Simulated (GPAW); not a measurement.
## STM contrast on a 7-layer slab of Ba(110)

Aim: Tersoff-Hamann images of a 7-layer slab of Ba(110) at several biases.

Method: GPAW, PAW setups; slab in vacuum, relaxation, in the first sound run; inputs show where later runs differ, in GPAW 26.7.0.

## 1. The starting structure

The cell holds 7 atoms: 7 Ba. Its edges and angles: a = 4.347 Å, b = 4.347 Å, c = 37.298 Å, α = 90.0°, β = 90.0°, γ = 70.5°. Vacuum lies along c.

## 2. Relaxing the atoms

The atoms are relaxed first, since the surface dipole, and with it the work function, follows the positions of the outer layers. The lowest 3 atoms are held at bulk positions and keep their forces.

File run.py:

```python
import json
import numpy as np
from ase import Atoms
from ase.constraints import FixAtoms
from ase.optimize import BFGS
from gpaw import GPAW, PW

slab = Atoms(
    ['Ba', 'Ba', 'Ba', 'Ba', 'Ba', 'Ba', 'Ba'],
    positions=[
        [0.00000, 0.00000, 8.00000],
        [3.54968, 0.00000, 11.54968],
        [0.00000, 0.00000, 15.09935],
        [3.54968, 0.00000, 18.64903],
        [0.00000, 0.00000, 22.19870],
        [3.54968, 0.00000, 25.74838],
        [0.00000, 0.00000, 29.29806]],
    cell=[[3.54968, -2.51, 0.0], [3.54968, 2.51, 0.0], [0.0, 0.0, 37.29806]],
    pbc=[True, True, False])

slab.calc = GPAW(mode=PW(400), xc='PBE', kpts={'size': (8, 8, 1), 'gamma': True},
                 occupations={'name': 'fermi-dirac', 'width': 0.1}, nbands='160%',
                 convergence={'density': 1e-05}, maxiter=200,
                 poissonsolver={'dipolelayer': 'xy'},
                 symmetry={'tolerance': 1e-3, 'extra_ids': [1, 1, 1, 0, 0, 0, 0]}, txt='slab.txt')
result = {}
slab.set_constraint(FixAtoms([0, 1, 2]))
path = []
opt = BFGS(slab, maxstep=0.2)
opt.attach(lambda: path.append((slab.get_potential_energy(), slab.positions.tolist(), slab.get_forces().tolist())))
result['relaxed'] = bool(opt.run(fmax=0.03, steps=40))
result['path'] = path
energy = slab.get_potential_energy()
fermi = slab.calc.get_fermi_level()
v = slab.calc.get_electrostatic_potential().mean((0, 1)) - fermi
n = slab.calc.get_pseudo_density().mean((0, 1))
L = slab.cell[2, 2]
z = np.arange(len(v)) * L / len(v)
low, high = slab.positions[:, 2].min(), slab.positions[:, 2].max()
below, above = np.interp([low - 5.8, high + 5.8], z, v)
slopes = [np.interp(x, z, np.gradient(v, z)) for x in (low - 5.8, high + 5.8)]
eps = np.array([[slab.calc.get_eigenvalues(k, s) for k in range(len(slab.calc.get_ibz_k_points()))]
                for s in range(slab.calc.get_number_of_spins())]) - fermi
top, bottom = eps[eps < 0].max(), eps[eps > 0].min()
dipole = slab.get_dipole_moment()[2]
print(f'energy {energy:.4f} eV, Fermi level {fermi:.4f} eV, dipole {dipole:.5f} e A')
print(f'potential 5.8 A off the faces, from the Fermi level: lower {below:.4f} eV, upper {above:.4f} eV')
print(f'slope of the potential there: lower {slopes[0]:.5f}, upper {slopes[1]:.5f} eV/A')
print(f'nearest levels on the mesh: {top:.4f} and {bottom:.4f} eV')
print('magnetic moment', round(slab.get_magnetic_moment(), 3))
result.update(energy=energy, fermi=fermi, dipole=dipole, below=below, above=above, slopes=slopes, edges=[top, bottom],
              z=z.tolist(), v=v.tolist(), n=n.tolist(), positions=slab.positions.tolist(),
              forces=slab.get_forces(apply_constraint=False).tolist(), moments=slab.get_magnetic_moments().tolist())
json.dump(result, open('result.json', 'w'))
```

The run is started by

```console
OMP_NUM_THREADS=1 OPENBLAS_NUM_THREADS=1 python run.py
```

The program printed:

```text
Step          Energy          fmax
BFGS:    0      -12.532914        0.064960
BFGS:    1      -12.533010        0.063181
BFGS:    2      -12.534700        0.018960
energy -12.3720 eV, Fermi level 2.6054 eV, dipole 0.00052 e A
potential 5.8 A off the faces, from the Fermi level: lower 2.4385 eV, upper 2.4331 eV
slope of the potential there: lower -0.00181, upper 0.00180 eV/A
nearest levels on the mesh: -0.0218 and 0.0326 eV
magnetic moment 0.0
```

Wall time 51 min (1 thread of Intel Xeon Platinum 8375C at 2.90GHz (Ice Lake), shared host); peak memory 0.57 GiB.

The steps of the relaxation:

```
step  energy less that of the first step (eV)  largest force (eV/Å)
   1                                   0.0000                0.0650
   2                                  -0.0001                0.0632
   3                                  -0.0019                0.0190
```

The atoms that moved most (Å):

```
atom     dx     dy      dz  length
 Ba6  0.000  0.000   0.033   0.033
 Ba7  0.000  0.000  -0.025   0.025
```

This step gave:

```yaml
dipole_along_the_normal: 5.24e-4 e·Å
levels_nearest_the_fermi_level_on_the_mesh: -0.02180, 0.03261 eV from the Fermi level
upper_work_function: 2.433 eV
lower_work_function: 2.438 eV
```

Electrostatic potential energy of an electron (without an applied field's), less the Fermi level, planar mean against z:

```
z (Å)  electrostatic potential energy of an electron (without an applied field's), less the Fermi level, planar mean (eV)
    0                                                                                                                2.44
    1                                                                                                                2.44
    2                                                                                                                2.44
    3                                                                                                                2.44
    4                                                                                                                2.41
    5                                                                                                                2.28
    6                                                                                                                1.62
    7                                                                                                               -1.89
    8                                                                                                               -18.1
    9                                                                                                               -1.25
   10                                                                                                                1.25
   11                                                                                                               -7.67
   12                                                                                                               -10.0
   13                                                                                                               0.969
   14                                                                                                              -0.511
   15                                                                                                               -17.4
   16                                                                                                               -2.26
   17                                                                                                                1.37
   18                                                                                                               -5.70
   19                                                                                                               -12.4
   20                                                                                                               0.739
   21                                                                                                              0.0780
   22                                                                                                               -15.8
   23                                                                                                               -3.28
   24                                                                                                                1.47
   25                                                                                                               -3.66
   26                                                                                                               -15.5
   27                                                                                                               0.227
   28                                                                                                               0.396
   29                                                                                                               -14.4
   30                                                                                                               -4.86
   31                                                                                                                1.17
   32                                                                                                                2.19
   33                                                                                                                2.39
   34                                                                                                                2.43
   35                                                                                                                2.43
   36                                                                                                                2.43
   37                                                                                                                2.43
```

The pseudo valence density, planar mean oscillates, so the rows of the table below give means over windows of 1 Å about each position, cut where the curve ends. Its maxima inside the range that stand out by 2 % of the span (Å: e/Å³): 7.7: 0.294, 8.3: 0.292, 11.1: 0.290, 11.9: 0.295, 14.7: 0.295, 15.6: 0.291, 18.3: 0.291, 19.0: 0.291, 21.7: 0.292, 22.6: 0.295, 25.4: 0.295, 26.2: 0.294, 29.0: 0.288, 29.6: 0.296. Its minima: 8.1: 0.249, 9.8: 0.0413, 11.5: 0.239, 13.4: 0.0411, 15.1: 0.239, 16.8: 0.0408, 18.8: 0.248, 20.5: 0.0410, 22.2: 0.239, 24.1: 0.0398, 25.8: 0.238, 27.5: 0.0431, 29.2: 0.246.

Pseudo valence density, planar mean against z; means over each step:

```
z (Å)  pseudo valence density, planar mean (e/Å³)
    2                                      1.5e-5
    3                                      9.4e-5
    4                                      5.4e-4
    5                                     0.00276
    6                                      0.0131
    7                                       0.127
    8                                       0.272
    9                                       0.134
   10                                      0.0549
   11                                       0.226
   12                                       0.239
   13                                      0.0614
   14                                       0.112
   15                                       0.269
   16                                       0.157
   17                                      0.0498
   18                                       0.210
   19                                       0.250
   20                                      0.0721
   21                                      0.0941
   22                                       0.264
   23                                       0.178
   24                                      0.0459
   25                                       0.183
   26                                       0.261
   27                                      0.0924
   28                                      0.0831
   29                                       0.259
   30                                       0.192
   31                                      0.0220
   32                                     0.00415
   33                                      8.5e-4
   34                                      1.5e-4
   35                                      2.5e-5
```

The relaxation lowered the energy of the cell by 0.00191 eV (energies extrapolated to zero smearing; the optimiser's log prints free energies). The largest force left on a free atom is 0.019 eV/Å.

[end of part 1 of 2]

[Logs are printed without paths, hosts, clocks, repeated set-up lines and the standing remarks that a program may print on its own settings, such as how far it seeks lower states.]

[Hosts, paths, dates, database ids (printed as entryN), source tags and the programs' standing remarks are cut or masked in the printed files.]
